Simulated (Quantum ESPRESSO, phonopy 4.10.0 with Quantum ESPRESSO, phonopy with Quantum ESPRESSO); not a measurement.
# C, 1 layer: zone-centre modes from displaced atoms

Is this structure of C, 1 layer stable at the zone centre?

Program: Quantum ESPRESSO 7.5. Level of theory: DFT PBEsol+D3, plane waves, GBRV ultrasoft pseudopotentials (first level). Results are calculated unless marked as measured.

Most raw output is cut from this account.

## 1. The structure

The cell holds 2 atoms: 2 C. Cell: a = 2.460 Å, b = 2.460 Å, c = 15.000 Å, α = 90.0°, β = 90.0°, γ = 120.0°. Vacuum lies along c.

Coordinates:

```
CELL_PARAMETERS angstrom
1.23000 -2.13042 0.00000
1.23000 2.13042 0.00000
0.00000 0.00000 15.00000
ATOMIC_POSITIONS crystal
C 0.00000 0.00000 0.50000
C 0.33333 0.66667 0.50000
```

## 2. Relaxing the cell, Quantum ESPRESSO PBEsol+D3

A level has its own equilibrium cell, which is sought here; levels that aren't relaxed below take the first one's cell. Plane waves with GBRV ultrasoft potentials: the basis doesn't move with the atoms and converges with the cutoff.

Input file relax.py:

```python
import os
import numpy as np
from ase.io import read, write
from ase.calculators.espresso import Espresso, EspressoProfile
from ase.constraints import FixSymmetry
from ase.optimize import BFGS
from ase.filters import FrechetCellFilter

def calculator(label):
    return Espresso(profile=EspressoProfile(command='mpirun -n 8 pw.x -nk 8', pseudo_dir=os.path.abspath('pseudo')), directory=label,
                    pseudopotentials={'C': 'C.upf'}, kpts=(15, 15, 1),
                    input_data=dict(ecutwfc=61.0, ecutrho=366.0, occupations='smearing', smearing='fd', degauss=0.00735, conv_thr=1e-10,
                                    mixing_beta=0.7, electron_maxstep=200, tprnfor=True, tstress=True, vdw_corr='dft-d3', dftd3_version=3))

atoms = read('POSCAR')
atoms.set_constraint(FixSymmetry(atoms, symprec=1e-3))
atoms.calc = calculator('relax')
opt = BFGS(FrechetCellFilter(atoms, mask=[1, 1, 0, 0, 0, 1]), trajectory='relax.traj')
if not opt.run(fmax=0.002, steps=80):
    raise RuntimeError('relaxation not converged')
print('cell', atoms.cell.cellpar().round(4), 'volume per atom', round(atoms.get_volume() / len(atoms), 4))
```

Input file POSCAR:

```
C 
 1.0000000000000000
     1.2300000000000000   -2.1304224933097191    0.0000000000000000
     1.2300000000000000    2.1304224933097191    0.0000000000000000
     0.0000000000000000    0.0000000000000000   15.0000000000000000
 C  
   2
Direct
 -0.0000000000000000  0.0000000000000000  0.5000000000000000
  0.3333333333333333  0.6666666666666666  0.5000000000000000
```

Launch:

```
$ python relax.py
```

It took 12 s on 8 MPI ranks of Arm Neoverse V1, shared host.

Little changed from the start: no atom moved by 0.005 Å and no cell edge by 0.1 %.

Worked out from the results:

```yaml
area_per_atom: 2.618 Å²
```

The cutoff is raised for this step, since the stress converges more slowly than the forces and a low one would shrink the cell.

## 3. Forces on displaced atoms, Quantum ESPRESSO PBEsol+D3 (own cell)

At the zone centre all cells move alike, so single atoms of the unit cell are moved, by 0.02 Å along the few directions that symmetry leaves unlike. In this tall cell the chosen directions point almost along c, so the in-plane shifts are only some thousandths of an Å and the in-plane and shear modes carry more noise.

Input file forces.py:

```python
import os
import numpy as np
from ase.io import read, write
from ase.calculators.espresso import Espresso, EspressoProfile
from glob import glob

def calculator(label):
    return Espresso(profile=EspressoProfile(command='mpirun -n 8 pw.x -nk 8', pseudo_dir=os.path.abspath('pseudo')), directory=label,
                    pseudopotentials={'C': 'C.upf'}, kpts=(15, 15, 1),
                    input_data=dict(ecutwfc=45.0, ecutrho=270.0, occupations='smearing', smearing='fd', degauss=0.00735, conv_thr=1e-10,
                                    mixing_beta=0.7, electron_maxstep=200, tprnfor=True, tstress=False, vdw_corr='dft-d3', dftd3_version=3))

forces = []
for name in sorted(glob('POSCAR-*')):
    atoms = read(name, format='vasp')
    atoms.calc = calculator(name.replace('POSCAR', 'disp'))
    forces.append(atoms.get_forces())
    print(name, 'energy', round(atoms.get_potential_energy(), 6), 'eV  largest force', round(float(abs(forces[-1]).max()), 5), 'eV/A', flush=True)
np.save('forces.npy', np.array(forces))
```

Input file POSCAR:

```
C 
 1.0000000000000000
     1.2295170251812289   -2.1295859563848318    0.0000000000000000
     1.2295170251812289    2.1295859563848318    0.0000000000000000
     0.0000000000000000    0.0000000000000000   15.0000000000000000
 C  
   2
Direct
 -0.0000000000000000 -0.0000000000000000  0.5000000000000000
  0.3333333333333334  0.6666666666666666  0.5000000000000000
```

Input file displace.py:

```python
import phonopy
from phonopy.interface.calculator import read_crystal_structure, write_supercells_with_displacements

cell, info = read_crystal_structure('POSCAR', interface_mode='vasp')
ph = phonopy.Phonopy(cell, supercell_matrix=[1, 1, 1], primitive_matrix='P')
ph.generate_displacements(distance=0.02)
write_supercells_with_displacements('vasp', ph.supercell, ph.supercells_with_displacements)
ph.save('phonopy_disp.yaml')
print(len(ph.supercells_with_displacements), 'displaced supercells of', len(ph.supercell), 'atoms')
```

Launch:

```
$ python displace.py
$ python forces.py
```

Elapsed: 5.1 s, on 8 MPI ranks; 36 s of CPU time.

The largest force component is 0.34 eV/Å. The forces are taken at 45 Ry, well under the cutoff of the relaxation, so they carry a larger basis error.

## 4. Force constants by phonopy, Quantum ESPRESSO PBEsol+D3 (own cell)

Forces over shifts give the constants, symmetry fills in the rest, and the drift of the forces is removed so that the acoustic modes vanish at Γ.

Input file phonons.py:

```python
import numpy as np
import phonopy

ph = phonopy.load('phonopy_disp.yaml', produce_fc=False, is_nac=False)
f = np.load('forces.npy')
ph.forces = f - f.mean(axis=1, keepdims=True)
ph.produce_force_constants()
ph.symmetrize_force_constants()
ph.run_qpoints([[0, 0, 0]])
print('THz', np.round(ph.qpoints.frequencies[0], 3))
ph.set_irreps([0, 0, 0], degeneracy_tolerance=0.05)
ph.show_irreps()
```

Launch:

```
$ python phonons.py
```

Worked out from the results:

| Item | Value |
| --- | --- |
| highest optical zone-centre mode (no LO-TO term) | 1545 cm⁻¹ |
| lowest optical zone-centre mode | 879.0 cm⁻¹ |

No LO-TO term; unit eigenvectors of the mass-weighted matrix. Modes at Γ:

| mode | frequency (cm⁻¹) |
| --- | --- |
| 1 | 0.0 |
| 2 | 0.0 |
| 3 | 0.0 |
| 4 | 879.0 |
| 5 | 1544.5 |
| 6 | 1544.5 |

Displacements in mode 4 (879.0 cm⁻¹), the largest set to 1:
```
C1   0.00  0.00  1.00
C2   0.00  0.00 -1.00
```

Displacements in mode 6 (1544.5 cm⁻¹), the largest set to 1:
```
C1   1.00  0.00  0.00
C2  -1.00  0.00  0.00
```

The lowest optical mode at Γ lies at 879 cm⁻¹.

## 5. The level's own cell, Quantum ESPRESSO LDA

A level has its own equilibrium cell, which is sought here; levels that aren't relaxed below take the first one's cell. Plane waves with JTH PAW potentials: the basis doesn't move with the atoms and converges with the cutoff.

The potential files change with the level, under the same file names as before.

This step: DFT LDA, scalar-relativistic, plane waves, JTH PAW pseudopotentials (Quantum ESPRESSO 7.5).

relax.py: that of step 2 with these lines changed.

```diff
@@ -11,4 +11,4 @@
                     pseudopotentials={'C': 'C.upf'}, kpts=(15, 15, 1),
-                    input_data=dict(ecutwfc=61.0, ecutrho=366.0, occupations='smearing', smearing='fd', degauss=0.00735, conv_thr=1e-10,
-                                    mixing_beta=0.7, electron_maxstep=200, tprnfor=True, tstress=True, vdw_corr='dft-d3', dftd3_version=3))
+                    input_data=dict(ecutwfc=68.0, ecutrho=340.0, occupations='smearing', smearing='fd', degauss=0.00735, conv_thr=1e-10,
+                                    mixing_beta=0.7, electron_maxstep=200, tprnfor=True, tstress=True))
```

POSCAR is that of step 3.

Launch:

```
$ python relax.py
```

The job ended after 17 s (8 MPI ranks).

Relaxation path:

| step | energy less that of the first step (eV) | volume (Å³) |
| --- | --- | --- |
| 1 | 0.0000 | 78.55 |
| 2 | -0.0045 | 78.04 |
| 3 | -0.0060 | 77.52 |
| 4 | -0.0060 | 77.53 |

| cell as run | before | after | change |
| --- | --- | --- | --- |
| a (Å) | 2.459 | 2.443 | -0.7 % |
| b (Å) | 2.459 | 2.443 | -0.7 % |

Final coordinates:

```
CELL_PARAMETERS angstrom
1.22148 -2.11567 0.00000
1.22148 2.11567 0.00000
0.00000 0.00000 15.00000
ATOMIC_POSITIONS crystal
C 0.00000 0.00000 0.50000
C 0.33333 0.66667 0.50000
```

Numbers from this step:

```yaml
area_per_atom: 2.584 Å²
```

The cutoff is raised for this step, since the stress converges more slowly than the forces and a low one would shrink the cell.

## 6. Displaced cells, Quantum ESPRESSO LDA (own cell)

In this tall cell the chosen directions point almost along c, so the in-plane shifts are only some thousandths of an Å and the in-plane and shear modes carry more noise.

forces.py: that of step 3 with these lines changed.

```diff
@@ -9,4 +9,4 @@
                     pseudopotentials={'C': 'C.upf'}, kpts=(15, 15, 1),
-                    input_data=dict(ecutwfc=45.0, ecutrho=270.0, occupations='smearing', smearing='fd', degauss=0.00735, conv_thr=1e-10,
-                                    mixing_beta=0.7, electron_maxstep=200, tprnfor=True, tstress=False, vdw_corr='dft-d3', dftd3_version=3))
+                    input_data=dict(ecutwfc=50.0, ecutrho=250.0, occupations='smearing', smearing='fd', degauss=0.00735, conv_thr=1e-10,
+                                    mixing_beta=0.7, electron_maxstep=200, tprnfor=True, tstress=False))
```

Input file POSCAR:

```
C 
 1.0000000000000000
     1.2214809059828042   -2.1156669896374796    0.0000000000000000
     1.2214809059828042    2.1156669896374796    0.0000000000000000
     0.0000000000000000    0.0000000000000000   15.0000000000000000
 C  
   2
Direct
 -0.0000000000000000 -0.0000000000000000  0.5000000000000000
  0.3333333333333333  0.6666666666666666  0.5000000000000000
```

displace.py is that of step 3.

Launch:

```
$ python displace.py
$ python forces.py
```

Run time: 7.5 s. Hardware: 8 MPI ranks; 55 s of CPU time.

The largest force component is 0.35 eV/Å. The forces are taken at 50 Ry, well under the cutoff of the relaxation, so they carry a larger basis error.

## 7. From forces to phonons, Quantum ESPRESSO LDA (own cell)

phonons.py is that of step 4.

Launch:

```
$ python phonons.py
```

Worked out from the results:

| Quantity | Value |
| --- | --- |
| highest optical zone-centre mode (no LO-TO term) | 1565 cm⁻¹ |
| lowest optical zone-centre mode | 900.3 cm⁻¹ |

No LO-TO term; unit eigenvectors of the mass-weighted matrix. Modes at Γ:

| mode | frequency (cm⁻¹) |
| --- | --- |
| 1 | 0.0 |
| 2 | 0.0 |
| 3 | 0.0 |
| 4 | 900.3 |
| 5 | 1565.2 |
| 6 | 1565.2 |

The highest optical mode goes from 1545 cm⁻¹ in the first level to 1565 cm⁻¹, in a cell 1.3 % smaller, which alone would push it that way.

## 8. Side by side: Quantum ESPRESSO PBEsol+D3 GBRV ultrasoft 45 (own cell) and Quantum ESPRESSO LDA JTH PAW 50 (own cell)

Modes are matched by rank at each shared wavevector, so modes of unlike symmetry can be paired where their order differs.

Numbers from this step:

```yaml
root_mean_square_difference: 20.92 cm⁻¹
largest_difference: 21.3 cm⁻¹
```

Mode numbers are those of the first run; the acoustic modes at Γ are left out. Frequencies side by side, by row:

| q (reciprocal lattice) | mode | Quantum ESPRESSO PBEsol+D3 GBRV ultrasoft 45 (own cell) (cm⁻¹) | Quantum ESPRESSO LDA JTH PAW 50 (own cell) (cm⁻¹) |
| --- | --- | --- | --- |
| 0 0 0 | 4 | 879 | 900.3 |
| 0 0 0 | 5 | 1545 | 1565 |
| 0 0 0 | 6 | 1545 | 1565 |

The largest difference on the solved modes is 21.3 cm⁻¹, 1.4 % of the first level's highest frequency, between 879 and 900 cm⁻¹ as paired by rank.

## 9. All levels side by side

Results and cost are set side by side.

Optical modes at the zone centre, no LO-TO term; the CPU times of displaced-cell rows hold their relaxation where they had one. Levels:

| level | volume (Å³/atom) | highest (cm⁻¹) | median (cm⁻¹) | lowest optical (cm⁻¹) | imaginary modes | CPU time (s) |
| --- | --- | --- | --- | --- | --- | --- |
| Quantum ESPRESSO PBEsol+D3 GBRV ultrasoft 45 (own cell) | 39.27 | 1544 | 1544 | 879 | 0 | 123.1 |
| Quantum ESPRESSO LDA JTH PAW 50 (own cell) | 38.76 | 1565 | 1565 | 900.3 | 0 | 180.7 |

The highest mode spans 1544.5 to 1565.2 cm⁻¹ over the rows.

## 10. Results

| Quantity | Value |
| --- | --- |
| space group after relaxation | P6/mmm |
| highest and lowest optical mode, Quantum ESPRESSO PBEsol+D3 GBRV ultrasoft 45 (own cell) | 1544 and 879 cm⁻¹ |
| highest and lowest optical mode, Quantum ESPRESSO LDA JTH PAW 50 (own cell) | 1565 and 900 cm⁻¹ |
| highest optical zone-centre mode (no LO-TO term) (first level) | 1545 cm⁻¹ |

**Reading.** With Quantum ESPRESSO PBEsol+D3 the optical modes of C at the zone centre run from 879 to 1545 cm⁻¹, so it is stable at Γ. Each in its own relaxed cell, Quantum ESPRESSO LDA JTH PAW 50 misses Quantum ESPRESSO PBEsol+D3 GBRV ultrasoft 45 by 1.4 % of its highest frequency (root mean square). Where modes are paired by rank, a crossing of modes can hide larger changes than these shares show. No row of the table has an imaginary mode at the zone centre; other wavevectors were not solved. These are harmonic frequencies at zero temperature: anharmonic shifts and linewidths and thermal expansion are left out. The sheet is repeated along c with vacuum between and no cut of the Coulomb interaction. In a metal the frequencies hang on the k mesh and the smearing, most of all near Kohn anomalies. The cell holds a single layer. Volumes include the vacuum, so their changes are changes of area.

[Host names and launcher messages were left out of these logs when they were recorded.]

[Logs are printed without paths, hosts, clocks, repeated set-up lines and the standing remarks that a program may print on its own settings, such as how far it seeks lower states.]

[Hosts, paths, dates, database ids (printed as entryN), source tags and the programs' standing remarks are cut or masked in the printed files.]
